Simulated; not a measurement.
# ZrPbO3 (model cell, started as cubic perovskite with Zr in the octahedra): following an unstable mode, part 2 of 2

Wanted: the energy along a soft mode of ZrPbO3 (model cell, started as cubic perovskite with Zr in the octahedra) and the structure at the end.

DFT LDA, scalar-relativistic, plane waves, PAW; PAW set soft_1.

So far, highest frequency on the path or at a solved wavevector (cm⁻¹): step 2 (phonons on a q mesh) 858. Also lowest frequency on the path (cm⁻¹): step 2 -193.

**4. The mode frozen in, largest atomic shift 0.45 Å**

The atoms are moved along the unstable eigenvector, the largest shift by 0.45 Å, with the cell fixed.

The input, input.yaml:

```yaml
crystal:
  lattice:
    - [4.108431557, 4.108431557, 0.0]
    - [4.108431557, 0.0, 4.108431557]
    - [4.108431557, 0.0, -4.108431557]
  atoms:
    - { symbol: Pb, position: [0.0, 0.0, 0.0] }
    - { symbol: Pb, position: [0.0, 0.5, 0.5] }
    - { symbol: Zr, position: [0.5, 0.25, 0.75] }
    - { symbol: Zr, position: [0.5, 0.75, 0.25] }
    - { symbol: O, position: [0.5774500067, -0.0774500067, -0.0774500067] }
    - { symbol: O, position: [0.4225499933, 0.5774500067, 0.5774500067] }
    - { symbol: O, position: [0.0, 0.4612749967, 0.0387250033] }
    - { symbol: O, position: [0.0, 0.0387250033, 0.4612749967] }
    - { symbol: O, position: [0.5, 0.0387250033, 0.4612749967] }
    - { symbol: O, position: [0.5, 0.4612749967, 0.0387250033] }
kpoints:
  mp_grid: { grid: [8, 8, 8] }
hamiltonian:
  xc: lda
  pseudopotentials: { kind: paw, paw: { folder: soft_1 }, xc_functional: pbe }
scf:
  occupations: { method: gaussian, width: 0.02 }
output:
  forces: true
  stress: true
  eigenvalues: true
```

The run is started by

```bash
dft run input.yaml --threads 4 --pin off --max-ram 16384MiB --backend cpu --events-out ev --progress --plain --runs-dir out
```

Numbers of over 12 decimals in the logs are rounded to 6 here.

The program printed:

```text
[...]
Crystal: 10 atoms, lattice volume = 138.694 Å³
Basis set: ecut = 420 eV, 2733 PW (Γ)
Bands: 54, of which v1, the nominal top of the filled ones, is band 44 counted from 1 (43 counted from 0)
Symmetry: 8 space group operations
[...]
k-points: 95 of 512
[...]
k-point 0: bands = [... 40 lower, 9.2817, 9.3803, 9.4919, 9.5102, 13.3288, 13.4480, 13.4811, 15.7435, ... 4 higher]
  k-point 1: bands = [... 40 lower, 9.1866, 9.3756, 9.4671, 9.6515, 13.4670, 13.5898, 13.6201, 15.4722, ... 4 higher]
  k-point 2: bands = [... 40 lower, 9.0061, 9.3097, 9.3638, 9.7152, 13.7605, 13.8837, 13.9872, 14.7729, ... 4 higher]
  k-point 94: bands = [... 40 lower, 8.9471, 8.9471, 9.5860, 9.5860, 13.8639, 13.8639, 14.1130, 14.1130, ... 4 higher]
[key lines of the parts left out:]
SCF converged after 8 iterations
Free energy (F): -34704.963046 eV
Fermi energy:    11.197269 eV
P = ⅓ Tr σ = -2.8700 GPa (-28.700 kbar)
```

It took 12 s on 4 threads of Arm Neoverse V1, shared host; peak memory 0.8 GiB; 45 s of CPU time.

Numbers from this step:

| Quantity | Value |
| --- | --- |
| pressure | -2.870 GPa |
| gap on the k-mesh | 2.127 eV |
| energy from the undistorted cell | -44.78 meV/atom |

The energy, extrapolated to zero smearing, is -44.78 meV/atom against the undistorted cell.

The run ends at a pressure of -2.87 GPa, with forces up to 0.31 eV/Å.

**5. Energy along the mode, all amplitudes (two of the runs are shown above)**

An imaginary frequency means negative curvature, so the energy should fall and then rise again as anharmonic terms take over.

This step gave:

* depth at the lowest point sampled: 44.78 meV/atom
* largest atomic shift at that point: 0.45 Å

Table of energy from the parent by largest atomic shift:

```csv
largest atomic shift (Å),energy from the parent (meV/atom)
0.000,0
0.040,-0.698
0.080,-2.75
0.140,-8.12
0.220,-18.4
0.320,-32.9
0.450,-44.8
0.600,-28.1
```

Displacement at unit largest shift by atom:

```csv
atom,x (Å),y (Å),z (Å),size
Pb1,0.000,0.000,0.000,0.000
Pb2,0.000,0.000,0.000,0.000
Zr3,0.000,0.000,0.000,0.000
Zr4,0.000,0.000,0.000,0.000
O5,-0.707,0.707,0.000,1.000
O6,0.707,-0.707,0.000,1.000
O7,0.000,0.000,-0.707,0.707
O8,0.000,0.000,0.707,0.707
O9,0.000,0.000,0.707,0.707
O10,0.000,0.000,-0.707,0.707
```

The lowest of the steps tried is at 0.45 Å, 44.8 meV/atom below the parent; the bottom of the well need not coincide with a step.

**6. Relaxation from the frozen mode**

Starting from the lowest point found, all atoms and the cell are let go, so that strain and other modes of the same symmetry can join in.

input.yaml, as its differences from that of step 4:

```diff
@@ -22,3 +22,3 @@
 scf:
-  occupations: { method: gaussian, width: 0.02 }
+  occupations: { method: fixed }
 output:
@@ -27 +27,6 @@
   eigenvalues: true
+relax:
+  adjacent_minimum: "off"
+  f_tol: 0.002
+  max_steps: 120
+  cell: { stress_tol: 0.03 }
```

The program printed:

```text
[...]
Crystal: 10 atoms, lattice volume = 138.694 Å³
Basis set: ecut = 420 eV, 2733 PW (Γ)
Bands: 54, of which v1, the nominal top of the filled ones, is band 44 counted from 1 (43 counted from 0)
Symmetry: 8 space group operations
[...]
k-points: 95 of 512
[...]
SCF iter   1: F=—  HF=-34707.225179 eV  |F-HF|=—  |Δ(HF+E_count)|=         —  Δρ=5.29e-2  dr2=6.44e0  ethr=3.10e-3  ⟨swp⟩=4.9  Hψ=16379  notcnv=0  defer=682
[...]
SCF iter   9: F=-34704.963046 eV  HF=-34704.963046 eV  |F-HF|=4.25e-9  |Δ(HF+E_count)|=   4.80e-8  Δρ=2.50e-6  dr2=1.41e-8  ethr=1.14e-10  ⟨swp⟩=13.0  Hψ=29436  notcnv=0
SCF 1 converged in 9 iterations: F = -34704.963046 eV  dr2 = 1.41e-8
[...]
relax step   1: F+E_penalty+E_count = -34704.96304570 eV  Δ(F+E_penalty+E_count) = +0.000e0 eV  max|allowed force component| = 2.210e-1 eV/Å  Δτ_max = 0.0000 Å  P = -2.870 GPa  Ω = 138.694 Å³  (9 SCF iters, dr2 threshold 1.00e-7 eV, accepted)
Crystal: 10 atoms, lattice volume = 134.336 Å³
Basis set: ecut = 420 eV, 2669 PW (Γ)
[...]
iter 1 solved again at ethr=4.31e-5 eV; its pass at ethr=3.10e-3 eV (dr2=3.79e-2 eV) is discarded
[...]
SCF iter   7: F=-34705.022805 eV  HF=-34705.022805 eV  |F-HF|=2.70e-8  |Δ(HF+E_count)|=   1.88e-7  Δρ=8.51e-6  dr2=1.19e-7  ethr=1.14e-9  ⟨swp⟩=14.3  Hψ=32037  notcnv=0
SCF 2 converged in 7 iterations: F = -34705.022805 eV  dr2 = 1.19e-7
relax step   2: F+E_penalty+E_count = -34705.02280531 eV  Δ(F+E_penalty+E_count) = -5.976e-2 eV  max|allowed force component| = 2.463e-1 eV/Å  Δτ_max = 0.1002 Å  P = +2.552 GPa  Ω = 134.336 Å³  energy of the carried Pulay correction = +1.206e-2 eV  (7 SCF iters, dr2 threshold 1.00e-6 eV, accepted)
Crystal: 10 atoms, lattice volume = 135.278 Å³
Basis set: ecut = 420 eV, 2689 PW (Γ)
[...]
SCF iter   6: F=-34705.052501 eV  HF=-34705.052501 eV  |F-HF|=4.16e-8  |Δ(HF+E_count)|=   1.32e-6  Δρ=1.21e-5  dr2=1.66e-7  ethr=1.14e-9  ⟨swp⟩=12.3  Hψ=33767  notcnv=0
SCF 3 converged in 6 iterations: F = -34705.052501 eV  dr2 = 1.66e-7
[...]
relax step   3: F+E_penalty+E_count = -34705.05250141 eV  Δ(F+E_penalty+E_count) = -2.970e-2 eV  max|allowed force component| = 8.750e-2 eV/Å  Δτ_max = 0.0340 Å  P = +1.093 GPa  Ω = 135.278 Å³  energy of the carried Pulay correction = +9.423e-3 eV  (6 SCF iters, dr2 threshold 1.00e-6 eV, accepted)
[...]
relax step   4: F+E_penalty+E_count = -34705.06122080 eV  Δ(F+E_penalty+E_count) = -8.719e-3 eV  max|allowed force component| = 4.749e-2 eV/Å  Δτ_max = 0.0180 Å  P = +0.272 GPa  Ω = 135.865 Å³  energy of the carried Pulay correction = +7.786e-3 eV  (6 SCF iters, dr2 threshold 1.00e-6 eV, accepted)
[...]
relax step   5: F+E_penalty+E_count = -34705.06469652 eV  Δ(F+E_penalty+E_count) = -3.476e-3 eV  max|allowed force component| = 8.969e-3 eV/Å  Δτ_max = 0.0188 Å  P = +0.251 GPa  Ω = 135.881 Å³  energy of the carried Pulay correction = +7.742e-3 eV  (6 SCF iters, dr2 threshold 1.00e-6 eV, accepted)
[...]
relax step   6: F+E_penalty+E_count = -34705.06460002 eV  Δ(F+E_penalty+E_count) = +9.650e-5 eV  max|allowed force component| = 6.351e-4 eV/Å  Δτ_max = 0.0019 Å  P = +0.002 GPa  Ω = 136.074 Å³  energy of the carried Pulay correction = +7.206e-3 eV  (5 SCF iters, dr2 threshold 7.26e-7 eV, accepted)
[...]
relax step   7: F+E_penalty+E_count = -34705.05826721 eV  Δ(F+E_penalty+E_count) = +6.333e-3 eV  max|allowed force component| = 4.950e-4 eV/Å  Δτ_max = 0.0000 Å  P = -0.082 GPa  Ω = 136.074 Å³  stress off target by 1.34e-1 GPa  SCF on the basis re-selected at this cell (its energy is not comparable with the rows above)  (7 SCF iters)
[...]
relax step   8: F+E_penalty+E_count = -34705.05847160 eV  Δ(F+E_penalty+E_count) = -2.044e-4 eV  max|allowed force component| = 1.143e-4 eV/Å  Δτ_max = 0.0005 Å  P = -0.002 GPa  Ω = 136.010 Å³  energy of the carried Pulay correction = +1.779e-4 eV  (5 SCF iters, dr2 threshold 4.47e-8 eV, accepted)
[...]
SCF iter   5: F=-34705.058322 eV  HF=-34705.058322 eV  |F-HF|=7.28e-12  |Δ(HF+E_count)|=  2.91e-11  Δρ=1.31e-7  dr2=1.74e-11  ethr=1.00e-12  ⟨swp⟩=11.7  Hψ=26536  notcnv=0
SCF 9 converged in 5 iterations: F = -34705.058322 eV  dr2 = 1.74e-11
relax step   9: F+E_penalty+E_count = -34705.05832228 eV  Δ(F+E_penalty+E_count) = +1.493e-4 eV  max|allowed force component| = 1.102e-4 eV/Å  Δτ_max = 0.0000 Å  P = -0.003 GPa  Ω = 136.010 Å³  stress off target by 6.57e-3 GPa  SCF on the basis re-selected at this cell (its energy is not comparable with the rows above)  (5 SCF iters)
[...]
SCF converged after 5 iterations
Free energy (F): -34705.058322 eV
[...]
Internal energy: -34705.058322 eV  (E = F + TS)
E sigma→0 (E₀):  -34705.058322 eV
Fermi energy:    10.557251 eV
[...]
--- Forces (eV/Å), atoms counted from 1 ---
  atom   1  Pb    -0.00003568     0.00003568     0.00000000
  atom   2  Pb     0.00003568    -0.00003568     0.00000000
  atom   3  Zr    -0.00000000     0.00000000     0.00000000
  atom   4  Zr    -0.00000000     0.00000000    -0.00000000
  atom   5  O     -0.00010617     0.00010617     0.00000000
  atom   6  O      0.00010617    -0.00010617     0.00000000
  atom   7  O      0.00000000    -0.00000000    -0.00011021
  atom   8  O      0.00000000     0.00000000     0.00011021
  atom   9  O      0.00000000     0.00000000     0.00011021
  atom  10  O      0.00000000    -0.00000000    -0.00011021
  max |Σ_I F_I| component: 4.34e-19 eV/Å
--- Stress (GPa, compression-positive) ---
       -0.003244      -0.003326       0.000000
       -0.003326      -0.003244      -0.000000
        0.000000      -0.000000      -0.003855
  P = ⅓ Tr σ = -0.0034 GPa (-0.034 kbar)
--- Band table (eV; the first three rows and the last of 95) ---
  k-point 0: bands = [... 40 lower, 9.5791, 9.5995, 9.7323, 9.8268, 13.5488, 13.8158, 13.8441, 16.2092, ... 6 higher]
  k-point 1: bands = [... 40 lower, 9.5641, 9.5969, 9.6140, 9.9957, 13.6752, 13.9639, 13.9793, 15.9626, ... 6 higher]
  k-point 2: bands = [... 40 lower, 9.4061, 9.4717, 9.5697, 10.0983, 13.9556, 14.2750, 14.3340, 15.2143, ... 6 higher]
  k-point 94: bands = [... 40 lower, 9.1398, 9.1398, 9.9906, 9.9906, 14.3701, 14.3701, 14.5801, 14.5801, ... 6 higher]
--- Relaxed structure (7 steps of the walk, 7 accepted, 2 SCFs on fresh bases) ---
  F+E_penalty+E_count = -34705.05832228 eV   max|allowed force component| = 1.102e-4 eV/Å   (the final SCF, on the basis selected at the relaxed cell)
  cell:  # Å, volume = 136.0101 Å³
    - [4.080988, 4.080988, 0.0]
    - [4.101346, -0.020358, 4.042958]
    - [4.101346, -0.020358, -4.042958]
  atoms:
    - { symbol: Pb, position: [-0.017905, 0.017905, 0.017905] }
    - { symbol: Pb, position: [0.017905, 0.482095, 0.482095] }
    - { symbol: Zr, position: [0.500000, 0.250000, 0.750000] }
    - { symbol: Zr, position: [0.500000, 0.750000, 0.250000] }
    - { symbol: O, position: [0.579877, -0.079877, -0.079877] }
    - { symbol: O, position: [0.420123, 0.579877, 0.579877] }
    - { symbol: O, position: [-4.336808689942018e-19, 0.452362, 0.047638] }
    - { symbol: O, position: [-4.336808689942018e-19, 0.047638, 0.452362] }
    - { symbol: O, position: [0.500000, 0.047638, 0.452362] }
    - { symbol: O, position: [0.500000, 0.452362, 0.047638] }
```

Run time: 1.8 min. Hardware: 4 threads; peak memory 0.83 GiB; 7.2 min of CPU time.

Relaxation path:

```csv
step,energy less that of the first step (eV),largest force component (eV/Å),pressure (GPa),volume (Å³)
1,0.0000,0.2210,-2.87,138.69
2,-0.0598,0.2463,2.55,134.34
3,-0.0895,0.0875,1.09,135.28
4,-0.0982,0.0475,0.27,135.87
5,-0.1017,0.0090,0.25,135.88
6,-0.1016,0.0006,0.00,136.07
7*,-0.0952,0.0005,-0.08,136.07
8,-0.0954,0.0001,0.00,136.01
9*,-0.0953,0.0001,0.00,136.01
```

Relaxation steps marked * repeat the geometry before them on a plane-wave basis chosen anew for their cell, so energy and pressure can jump there.

Forces are held to the 8 operations that the run works with; a distortion that breaks them can't arise in this run.

```csv
"conventional cell, symmetrised",before,after,change
a (Å),5.810,5.771,-0.7 %
b (Å),8.217,8.086,-1.6 %
c (Å),5.810,5.829,+0.3 %
volume (Å³/atom),13.87,13.60,-1.9 %
```

The atoms that moved most (Å, as changes of fractional coordinates times the final cell):

```csv
atom,dx,dy,dz,length
Pb2,-0.074,0.074,0.000,0.104
Pb1,0.074,-0.074,0.000,0.104
O8,0.000,0.000,0.072,0.072
O9,0.000,0.000,0.072,0.072
O10,0.000,0.000,-0.072,0.072
O7,0.000,0.000,-0.072,0.072
O6,0.010,-0.010,0.000,0.014
O5,-0.010,0.010,0.000,0.014
```

Numbers from this step:

| Item | Value |
| --- | --- |
| pressure | -0.003448 GPa |
| gap on the k-mesh | 2.014 eV |
| volume per atom | 13.60 Å³ |

The distorted start has space group Imma; the relaxation ends in Imma.

**7. The new phase in its own primitive cell**

The relaxed structure is symmetrised, reduced to its primitive cell and relaxed tightly, as its phonons need.

input.yaml, the sections that differ from step 6:

```yaml
crystal:
  lattice:
    - [-2.8856942454, 4.0429581329, 2.9144843825]
    - [2.8856942454, -4.0429581329, 2.9144843825]
    - [2.8856942454, 4.0429581329, -2.9144843825]
  atoms:
    - { symbol: Pb, position: [0.7679049149, 0.0179049149, 0.75] }
    - { symbol: Pb, position: [0.2320950851, 0.9820950851, 0.25] }
    - { symbol: Zr, position: [0.5, 0.5, 0.0] }
    - { symbol: Zr, position: [0.0, 0.5, 0.5] }
    - { symbol: O, position: [0.6701229466, 0.4201229466, 0.25] }
    - { symbol: O, position: [0.3298770534, 0.5798770534, 0.75] }
    - { symbol: O, position: [0.7976377247, 0.0, 0.2976377247] }
    - { symbol: O, position: [0.2023622753, 0.0, 0.7023622753] }
    - { symbol: O, position: [0.2023622753, 0.5, 0.2023622753] }
    - { symbol: O, position: [0.7976377247, 0.5, 0.7976377247] }
relax:
  adjacent_minimum: "off"
  f_tol: 0.001
  max_steps: 60
  cell: { stress_tol: 0.01 }
# kpoints, hamiltonian, scf, output: as in step 6
```

The program printed:

```text
[...]
Crystal: 10 atoms, lattice volume = 136.010 Å³
Basis set: ecut = 420 eV, 2681 PW (Γ)
Bands: 54, of which v1, the nominal top of the filled ones, is band 44 counted from 1 (43 counted from 0)
Symmetry: 8 space group operations
[...]
k-points: 95 of 512
[...]
- { symbol: Zr, position: [0.5, 0.5, 0.0] }
    - { symbol: Zr, position: [0.0, 0.5, 0.5] }
    - { symbol: O, position: [0.6701229466, 0.4201229466, 0.250000] }
    - { symbol: O, position: [0.329877, 0.5798770534, 0.75] }
    - { symbol: O, position: [0.797638, 5.551115123125783e-17, 0.297638] }
    - { symbol: O, position: [0.202362, 5.551115123125783e-17, 0.702362] }
    - { symbol: O, position: [0.202362, 0.500000, 0.2023622753] }
    - { symbol: O, position: [0.797638, 0.500000, 0.797638] }
[key lines of the parts left out:]
SCF converged after 7 iterations
Free energy (F): -34705.058322 eV
Fermi energy:    10.557251 eV
P = ⅓ Tr σ = -0.0034 GPa (-0.034 kbar)
```

Elapsed: 27 s, on 4 threads; peak memory 0.81 GiB.

Little changed from the start: no atom moved by 0.005 Å and no cell edge by 0.1 %.

This step gave:

```
direct gap on mesh : 2.155 eV
```

The largest force component left is 0.15 meV/Å and the pressure is -0.003 GPa, within the tolerances set. The cell now holds 13.60 Å³/atom.

**8. What came out**

| Quantity | Value |
| --- | --- |
| unstable mode of the parent | q = (-0.5, -0.5, -0.5), 193i cm⁻¹ |
| depth at the lowest point sampled | 44.8 meV/atom |
| largest atomic shift at that point | 0.45 Å |
| space group reached (within 0.01 Å) | Imma |
| energy gained over the parent (first relaxation, on the mesh of the frozen mode) | 54.3 meV/atom |
| volume per atom, phase reached | 13.6 Å³ |
| gap on the k-mesh, phase reached | 2.01 eV |

What this shows: Along this mode the structure falls into Imma, 54.3 meV/atom below the parent. At the parent's cell the well is 44.78 meV/atom deep on the steps tried, with its lowest point at a shift of 0.45 Å. Relaxing atoms and cell changes the gain by +9.53 meV/atom against the lowest step (energies at zero smearing). The modes of the phase reached were not computed on this path. Of the 4 patterns followed to their end from this parent, this one reaches the lowest energy. Each path keeps the symmetry of its pattern, so a lower phase may lie along a pattern not tried. Spin-orbit coupling is left out, which can matter for the heavy elements here. The PAW files were made for PBE and serve the other functionals too. The starting cell was built on a prototype and not taken from a measurement, so the phase need not exist.

[Logs are printed without paths, hosts, clocks, repeated set-up lines and the standing remarks that a program may print on its own settings, such as how far it seeks lower states.]

[Hosts, paths, dates, database ids (printed as entryN), source tags and the programs' standing remarks are cut or masked in the printed files.]
